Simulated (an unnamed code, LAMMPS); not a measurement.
# A ladder of settings on glassy 48SiO2-22Al2O3-15ZnO-15BaO (mol %) (126 atoms), part 2 of 2

Aim: see how far forces, energy, pressure and gap of glassy 48SiO2-22Al2O3-15ZnO-15BaO (mol %) (126 atoms) move when the settings change, and what each change costs. A setting counts as converged where the r.m.s. difference of forces stays under 1 % of the r.m.s. force.

unnamed code; Kohn-Sham DFT, PBE, PAW (set soft_2), plane waves.

The cell: 19 Si, 18 Al, 6 Zn, 6 Ba and 77 O. The quench rate of 10 K/ps is many orders above laboratory rates. The starting topology of bonds comes from the classical model. Only the Γ point is sampled in the main run, in a cell whose shortest periodic width is 12 Å. No spin–orbit coupling is included.

So far. Step 8 (Functional LDA): Forces differ from the reference by 151 meV/Å r.m.s., 18 % of their size; the pressure by -8.0 GPa and the gap by -0.16 eV. Step 9 (Dispersion D3(BJ)): Forces differ from the reference by 8.1 meV/Å r.m.s., 1.00 % of their size; the pressure by -2.1 GPa.

**11. What the reference run shows (continued)**

Electrostatic potential energy in the ab plane at fractional z = 0.181, with atoms of Si and Al and Zn and Ba and O within 0.2 Å of it. With pseudopotentials it is smooth inside the atoms' cores, unlike the true potential.

Ten even steps from '0' (-35 eV) to '9' (11 eV), each cell a mean:
```
005899997337999999999999999987510
147899999999999999999999988732441
788999999999999999999889877632587
999988778899999988898568877778999
999874334789995247789889988899999
998741001479982027889999999999999
998730000378997578899999999999999
799852002589999877899999999998765
699986556889998422479999999987654
999998888999996200269999999987778
999999999995357411479999999888889
999999999970006877898898767789999
999999999884248999998886555789999
999998789999999999999986555799999
987777689999999889999998766899999
862137899999998888999999511699999
740005899999998888999999300499999
863247999999999889999999743678999
988889999999999999999999865656899
999999999999999999999999756765799
999999999999999999999975565555336
899999999999999999998820047776102
578999998668999999988731269998534
026899995116999999998888899998620
```
Columns run along a (11.8 Å; values clipped at the 3rd and 97th percentile), rows up along b (11.8 Å). Atoms in or near the plane, at fractional coordinates: Si at (0.99, 0.98), Al at (0.82, 0.18), Zn at (0.51, 0.59), Ba at (0.20, 0.73), O at (0.78, 0.31), O at (0.37, 0.51), O at (0.71, 0.08).

Valence density in the ab plane at fractional z = 0.181, with atoms of Si and Al and Zn and Ba and O within 0.2 Å of it. It is the smooth field of the valence electrons, not physical close to the nuclei.

Ten steps, logarithmic in the rise over the least value, from '0' (0 e/Å³) to '9' (20 e/Å³), each cell a mean:
```
011100014553100011100000000123321
111100001221000000000110001355432
111000000000000000012332112355421
000000110000011221123443111233210
000013333100124553112332100011000
000134444310135653211110000000000
211134334310123432100000000001122
421124444210001222100000000001244
421012222100001366410000000011345
210000000011222599621000001111223
000000000125553466422110012332111
000000000146764222223321123432100
000001111135653100123321112221000
000013332112221000011111111110000
001123432100000000000001233210000
111122221000000000000002566420000
122111100000000000000002577520000
112211100000000000000001355320000
011122100000000000000000121100000
000111100000000000000011110001221
200000000000000000000134431123554
310000001111000001001357752124675
210000013442100122111256641012454
111000024664210122111123310011222
```
Columns run along a (11.8 Å), rows up along b (11.8 Å). Atoms in or near the plane, at fractional coordinates: Si at (0.99, 0.98), Al at (0.82, 0.18), Zn at (0.51, 0.59), Ba at (0.20, 0.73), O at (0.78, 0.31), O at (0.37, 0.51), O at (0.71, 0.08).

Mean Löwdin charges: Al +1.30, Ba +1.90, O -0.89, Si +1.71, Zn +1.52 e (they miss 1.1 % of the electrons, so they add up to more than the cell's charge).

**12. Distances and neighbours**

Bonds and neighbours are counted at the geometry of the runs.

Density 3.49 g/cm³, 13.10 Å³ an atom.

Pair distribution functions g(r), in bins of 0.2 Å:

```csv
r (Å),total,O-O,O-Si,O-Al,O-Ba,O-Zn,Si-Si
1.50,0.88,0.00,4.76,0.00,0.00,0.00,0.00
1.70,3.23,0.00,8.35,9.62,0.00,0.00,0.00
1.90,0.60,0.00,0.00,1.39,0.00,6.08,0.00
2.10,0.18,0.00,0.00,0.23,0.00,2.35,0.00
2.30,0.05,0.00,0.00,0.00,0.00,0.79,0.00
2.50,0.59,1.54,0.00,0.00,0.00,0.00,0.00
2.70,1.49,3.45,0.00,0.20,1.17,0.21,0.00
2.90,1.31,2.15,0.11,0.62,3.94,0.16,0.00
3.10,1.23,1.29,0.19,0.68,1.33,0.42,4.18
3.30,0.93,0.70,1.02,0.74,1.56,1.04,0.68
3.50,0.95,0.72,1.12,1.27,0.58,0.80,0.00
3.70,0.82,0.32,1.17,1.21,0.72,1.03,0.00
3.90,1.06,0.53,1.48,1.40,1.41,1.50,1.41
4.10,1.02,0.58,1.81,1.19,0.77,1.35,1.52
4.30,1.21,0.66,1.88,2.08,1.00,1.07,1.18
4.50,1.00,0.80,1.02,1.39,0.99,1.49,0.90
4.70,0.97,1.42,0.69,0.37,0.96,1.09,0.64
4.90,0.95,1.34,0.52,0.65,1.34,0.47,1.21
5.10,1.01,1.45,0.45,0.60,1.91,0.54,1.27
5.30,1.06,1.38,0.72,0.64,1.27,0.86,1.54
5.50,0.97,1.10,0.83,0.84,0.89,1.12,0.84
5.70,1.01,1.01,1.08,1.01,0.70,0.78,1.67
```

A closer look about O120, which bears the longest force: 13 atoms, nearest first, numbered in the order of the input, with positions taken from that point.

```csv
atom,x,y,z,distance (Å),Löwdin charge (e),Fx,Fy,Fz (eV/Å)
O120,0.00,0.00,0.00,0.00,-0.98,-1.23,-2.33,1.15
Si13,0.70,1.22,-0.58,1.53,1.67,-1.01,0.85,-0.83
Zn41,-1.53,-0.84,0.73,1.89,1.52,0.94,0.96,0.67
O106,-0.05,2.58,0.05,2.58,-0.84,0.25,0.72,0.02
O91,2.26,1.27,-0.30,2.61,-0.87,1.49,0.43,0.87
O87,0.67,1.39,-2.20,2.69,-0.86,0.54,0.71,-0.79
O55,0.16,-2.00,-2.23,3.00,-0.79,0.46,-0.29,-0.10
O77,-2.22,-1.78,-0.98,3.01,-0.85,-0.09,0.58,0.61
O112,-2.84,0.54,1.04,3.07,-1.01,0.00,-1.41,-0.82
Si2,-1.33,-1.45,-2.41,3.11,1.71,0.06,0.07,-0.65
O58,-1.57,0.11,-2.70,3.12,-0.86,-0.71,0.68,0.29
O93,-1.09,-1.72,2.37,3.12,-0.97,-2.04,-0.42,-1.94
O83,2.56,-1.41,-1.37,3.23,-0.95,0.84,1.25,0.01
```

**13. Summary of results**

| Item | Value |
| --- | --- |
| free energy per atom | -961.9307 eV/atom |
| pressure | 7.908 GPa |
| r.m.s. force component | 0.8156 eV/Å |
| gap (highest filled to lowest empty level) | 3.415 eV |
| wall time of the 7 DFT runs | 37 min |

Tightening the reference moves its forces by 0.095 % with a cutoff of 500 eV and 0.23 % with the k-mesh 2×2×2, within the tolerance. Of the other numerical variants, support functions low (0.11 %) stays within 1 % of the reference. Among the changes of functional, dispersion, potentials or spin set against this reference, functional HSE06 moves the forces most, by 154 meV/Å r.m.s. (19 %). At 126 atoms the run with support functions low takes roughly 2.3 times the time of plane waves (whose run also made extra analyses, so the like-for-like ratio is larger), in 17 SCF cycles against 10. Differences between support functions and plane waves include what basis error the plane-wave run still has. The gap changes by +1.67 eV with HSE06.

Between filled and empty levels lie 3.42 eV (at Γ alone); a semilocal functional tends to put such gaps too low. In a disordered cell it changes from sample to sample, and tail or defect levels can set it.

Caveats: The geometry was minimised with a classical potential after classical dynamics and isn't relaxed at this level: its force components are 0.82 eV/Å r.m.s. The pressure of 7.9 GPa belongs to a cell and atoms that aren't relaxed at this level.

Wall times in the study that this comes from, which may hold more runs than are used here (Ba6Al18Zn6Si19O77, 126 atoms):

| program | run | level | k-mesh | cutoff | hardware | wall time |
| --- | --- | --- | --- | --- | --- | --- |
| unnamed code | SCF and DOS | PBE | 1×1×1 | 420 eV | 8 threads of Arm Neoverse N1, overloaded host | 2 min |
| unnamed code | SCF and DOS | HSE06 | 1×1×1 | 420 eV | 8 threads of Arm Neoverse N1, shared host | 20 min |
| unnamed code | SCF and DOS | PBE | 1×1×1 | 500 eV | 8 threads of Arm Neoverse N1, shared host | 57 s |
| unnamed code | SCF and DOS | PBE, low-accuracy support functions | 1×1×1 | 420 eV | 8 threads of Arm Neoverse N1, shared host | 4.7 min |
| unnamed code | SCF and DOS | PBE | 2×2×2 | 420 eV | 8 threads of Arm Neoverse N1, shared host | 8 min |
| unnamed code | SCF and DOS | LDA | 1×1×1 | 420 eV | 8 threads of Arm Neoverse N1, shared host | 37 s |
| unnamed code | SCF and DOS | PBE+D3(BJ) | 1×1×1 | 420 eV | 8 threads of Arm Neoverse N1, shared host | 37 s |

[Logs are printed without paths, hosts, clocks, repeated set-up lines and the standing remarks that a program may print on its own settings, such as how far it seeks lower states.]

[Hosts, paths, dates, database ids (printed as entryN), source tags and the programs' standing remarks are cut or masked in the printed files.]
